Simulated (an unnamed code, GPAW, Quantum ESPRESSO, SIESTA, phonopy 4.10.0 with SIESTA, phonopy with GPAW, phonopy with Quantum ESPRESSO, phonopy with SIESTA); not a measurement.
# K3Sc (Pm-3m): frozen phonons in the unit cell, part 3 of 3

Aim: the zone-centre modes of K3Sc (Pm-3m) from the forces on displaced atoms, in more than one program.

Quantum ESPRESSO 7.5; DFT LDA, scalar-relativistic, plane waves, JTH PAW pseudopotentials (first level; the others are named where they enter).

So far, highest optical zone-centre mode (no LO-TO term) (cm⁻¹): step 5 (force constants by phonopy, Quantum ESPRESSO LDA (own cell)) 119; step 8 (force constants by phonopy, GPAW LDA (own cell)) 120.

The structure was built from a prototype and need not be the compound's stable phase.

**12. Force constants by phonopy, SIESTA LDA DZP (own cell)**

Level of this step: DFT LDA, numerical atomic orbitals (DZP), PseudoDojo norm-conserving pseudopotentials converted to PSML (phonopy 4.10.0 with SIESTA).

File phonons.py:

```python
import numpy as np
import phonopy

ph = phonopy.load('phonopy_disp.yaml', produce_fc=False, is_nac=False)
f = np.load('forces.npy')
ph.forces = f - f.mean(axis=1, keepdims=True)
ph.produce_force_constants()
ph.symmetrize_force_constants()
ph.run_qpoints([[0, 0, 0]])
print('THz', np.round(ph.qpoints.frequencies[0], 3))
ph.set_irreps([0, 0, 0], degeneracy_tolerance=0.05)
ph.show_irreps()
```

Run with:

```sh
$ python phonons.py
```

What it wrote:

```text
THz [0.    0.    0.    2.212 2.212 2.212 2.479 2.479 2.479 3.405 3.405 3.405]

-------------------------------
  Irreducible representations
-------------------------------
q-point: [0. 0. 0.]
Point group: m-3m
Point group at q-point: m-3m

Original rotation matrices:

     1         2         3         4         5         6
 --------  --------  --------  --------  --------  --------
  1  0  0  -1  0  0   0 -1  0   0  1  0  -1  0  0   1  0  0
  0  1  0   0 -1  0   1  0  0  -1  0  0   0 -1  0   0  1  0
  0  0  1   0  0 -1   0  0  1   0  0 -1   0  0  1   0  0 -1

     7         8         9        10        11        12
 --------  --------  --------  --------  --------  --------
[...]
13        14        15        16        17        18
 --------  --------  --------  --------  --------  --------
[...]
37        38        39        40        41        42
[...]
43        44        45        46        47        48
[...]
Transformation matrix:

 1.000  0.000  0.000
 0.000  1.000  0.000
 0.000  0.000  1.000

[...]
C4^2       sgh       C2        sgd       C3        S6
[...]
C2        sgd       C3        S6        C4        S4
[...]
C3        S6        C2        sgd       C3        S6
[...]
C4        S4        C3        S6        C4        S4
[...]
C3        S6        C2        sgd       C3        S6
 --------  --------  --------  --------  --------  --------
[...]
C2        sgd       C3        S6        C4        S4
 --------  --------  --------  --------  --------  --------
[...]
0  0 -1   0  0  1   0  0 -1   0  0  1   0  0 -1   0  0  1
  0 -1  0   0  1  0  -1  0  0   1  0  0   0  1  0   0 -1  0

Character table:

  1 (  -0.000): T1u
    ( 3,   0.0) ( 3, 180.0) ( 1,   0.0) ( 1, 180.0) ( 1, 180.0) ( 1,   0.0)
    ( 1,   0.0) ( 1, 180.0) ( 1, 180.0) ( 1,   0.0) ( 1, 180.0) ( 1,   0.0)
    ( 1, 180.0) ( 1,   0.0) ( 1, 180.0) ( 1,   0.0) ( 0,   0.0) ( 0,   0.0)
[...]
4 (   2.212): T2u
[...]
7 (   2.479): T1u
[...]
10 (   3.405): T1u
[...]
( 0,   0.0) ( 0,   0.0) ( 1, 180.0) ( 1,   0.0) ( 0,   0.0) ( 0,   0.0)
    ( 1, 180.0) ( 1,   0.0) ( 0,   0.0) ( 0,   0.0) ( 1,   0.0) ( 1, 180.0)
```

Numbers from this step:

* highest optical zone-centre mode (no LO-TO term): 113.6 cm⁻¹
* lowest optical zone-centre mode: 73.78 cm⁻¹

No LO-TO term; unit eigenvectors of the mass-weighted matrix. Modes at Γ, with each element's share of the kinetic energy:

| mode | frequency (cm⁻¹) | symmetry | Sc % | K % |
| --- | --- | --- | --- | --- |
| 1 | 0.0 | T1u | 28 | 72 |
| 2 | 0.0 | T1u | 28 | 72 |
| 3 | 0.0 | T1u | 28 | 72 |
| 4 | 73.8 | T2u | 0 | 100 |
| 5 | 73.8 | T2u | 0 | 100 |
| 6 | 73.8 | T2u | 0 | 100 |
| 7 | 82.7 | T1u | 53 | 47 |
| 8 | 82.7 | T1u | 53 | 47 |
| 9 | 82.7 | T1u | 53 | 47 |
| 10 | 113.6 | T1u | 20 | 80 |
| 11 | 113.6 | T1u | 20 | 80 |
| 12 | 113.6 | T1u | 20 | 80 |

The highest optical mode goes from 119 cm⁻¹ in the first level to 114 cm⁻¹, in a cell 8.1 % larger, which alone would push it that way.

**13. The two compared: Quantum ESPRESSO LDA JTH PAW 40 (own cell) and SIESTA LDA DZP (own cell)**

Worked out from the results:

```
root-mean-square difference : 4.01 cm⁻¹
largest difference          : 5.88 cm⁻¹
```

Optical modes, paired by symmetry label. Frequencies side by side, by row:

| q (reciprocal lattice) | mode | Quantum ESPRESSO LDA JTH PAW 40 (own cell) (cm⁻¹) | SIESTA LDA DZP (own cell) (cm⁻¹) |
| --- | --- | --- | --- |
| 0 0 0 | 4 | 77.05 | 73.78 |
| 0 0 0 | 5 | 77.05 | 73.78 |
| 0 0 0 | 6 | 77.05 | 73.78 |
| 0 0 0 | 7 | 84.39 | 82.7 |
| 0 0 0 | 8 | 84.39 | 82.7 |
| 0 0 0 | 9 | 84.39 | 82.7 |
| 0 0 0 | 10 | 119.5 | 113.6 |
| 0 0 0 | 11 | 119.5 | 113.6 |
| 0 0 0 | 12 | 119.5 | 113.6 |

The largest difference on the solved modes is 5.9 cm⁻¹, 4.9 % of the first level's highest frequency, on a mode that goes from 119 to 114 cm⁻¹.

**14. Forces on displaced atoms, GPAW LDA dzp**

Atomic orbitals (dzp) on a grid make a smaller and less complete basis than plane waves.

This step: DFT LDA, scalar-relativistic, numerical atomic orbitals (dzp), GPAW PAW setups (GPAW 26.7.0).

File forces.py:

```python
import os
import numpy as np
from ase.io import read, write
from gpaw import GPAW, FermiDirac
from glob import glob
from ase.parallel import parprint, world

def calculator(label):
    return GPAW(mode='lcao', basis='dzp', h=0.14, xc='LDA', kpts={'size': (8, 8, 8), 'gamma': True},
                occupations=FermiDirac(0.1), convergence={'density': 1e-7}, maxiter=200, txt=label + '.txt')

forces = []
for name in sorted(glob('POSCAR-*')):
    atoms = read(name, format='vasp')
    atoms.calc = calculator(name.replace('POSCAR', 'disp'))
    forces.append(atoms.get_forces())
    parprint(name, 'energy', round(atoms.get_potential_energy(), 6), 'eV  largest force', round(float(abs(forces[-1]).max()), 5), 'eV/A', flush=True)
if world.rank == 0:
    np.save('forces.npy', np.array(forces))
```

File POSCAR:

```
Sc K 
 1.0000000000000000
     5.7438577999999989    0.0000000000000000    0.0000000000000000
     0.0000000000000000    5.7438577999999989    0.0000000000000000
     0.0000000000000000    0.0000000000000000    5.7438577999999989
 Sc  K  
   1   3
Direct
  0.0000000000000000  0.0000000000000000  0.0000000000000000
  0.0000000000000000  0.5000000000000000  0.5000000000000000
  0.5000000000000000  0.0000000000000000  0.5000000000000000
  0.5000000000000000  0.5000000000000000  0.0000000000000000
```

File displace.py:

```python
import phonopy
from phonopy.interface.calculator import read_crystal_structure, write_supercells_with_displacements

cell, info = read_crystal_structure('POSCAR', interface_mode='vasp')
ph = phonopy.Phonopy(cell, supercell_matrix=[1, 1, 1], primitive_matrix='P')
ph.generate_displacements(distance=0.01)
write_supercells_with_displacements('vasp', ph.supercell, ph.supercells_with_displacements)
ph.save('phonopy_disp.yaml')
print(len(ph.supercells_with_displacements), 'displaced supercells of', len(ph.supercell), 'atoms')
```

Run with:

```sh
$ python displace.py
$ mpirun -n 4 gpaw python forces.py
```

What it wrote:

```text
POSCAR-001 energy -5.457097 eV  largest force 0.01492 eV/A
```

Hardware: 4 MPI ranks of Arm Neoverse V1, shared host.

The run was cut off at its time limit.

The time allotted to this level ran out, so this level gives no phonons.

**15. The ladder**

Results are set side by side.

Optical modes at the zone centre, no LO-TO term. Levels:

| level | volume (Å³/atom) | highest (cm⁻¹) | median (cm⁻¹) | lowest optical (cm⁻¹) | imaginary modes |
| --- | --- | --- | --- | --- | --- |
| Quantum ESPRESSO LDA JTH PAW 40 (own cell) | 47.38 | 119.5 | 84.4 | 77 | 0 |
| GPAW LDA 600 (own cell) | 47.27 | 119.7 | 84.5 | 77.2 | 0 |
| SIESTA LDA DZP (own cell) | 51.21 | 113.6 | 82.7 | 73.8 | 0 |

The highest mode spans 113.6 to 119.7 cm⁻¹ over the rows.

**16. Outcome**

```yaml
space_group_after_relaxation: Pm-3m
highest_and_lowest_optical_mode_quantum_espresso_lda_jth_paw_40_own_cell: 120 and 77 cm⁻¹
highest_and_lowest_optical_mode_gpaw_lda_600_own_cell: 120 and 77 cm⁻¹
highest_and_lowest_optical_mode_siesta_lda_dzp_own_cell: 114 and 74 cm⁻¹
highest_optical_zone_centre_mode_no_lo_to_term_first_level: 119.5 cm⁻¹
```

With Quantum ESPRESSO LDA the optical modes of K3Sc at the zone centre run from 77 to 119 cm⁻¹, so it is stable at Γ. Each in its own relaxed cell, GPAW LDA 600 misses Quantum ESPRESSO LDA JTH PAW 40 by 0.14 %, and SIESTA LDA DZP, the farthest, misses it by 3.4 % of its highest frequency (root mean square). GPAW LDA 600 (own cell) and SIESTA LDA DZP (own cell) stand 3.5 % apart by the same measure. The cell of SIESTA LDA DZP differs by 8.1 % in volume, so its closeness in frequency holds a cancellation. Where modes are paired by rank, a crossing of modes can hide larger changes than these shares show. No phonons were obtained from GPAW LDA dzp. No row of the table has an imaginary mode at the zone centre; other wavevectors were not solved. These are harmonic frequencies at zero temperature: anharmonic shifts and linewidths and thermal expansion are left out. In a metal the frequencies hang on the k mesh and the smearing, most of all near Kohn anomalies. The unnamed code's run uses PAW files made for PBE under another functional. The structure is a hypothetical one, built on a prototype. The electrons are smeared by 0.1 eV in the forces, which acts like an electron temperature; in a metal or semimetal, modes can move by several per cent with it and with the k mesh.

[Host names and launcher messages were left out of these logs when they were recorded.]

[Logs are printed without paths, hosts, clocks, repeated set-up lines and the standing remarks that a program may print on its own settings, such as how far it seeks lower states.]

[Hosts, paths, dates, database ids (printed as entryN), source tags and the programs' standing remarks are cut or masked in the printed files.]
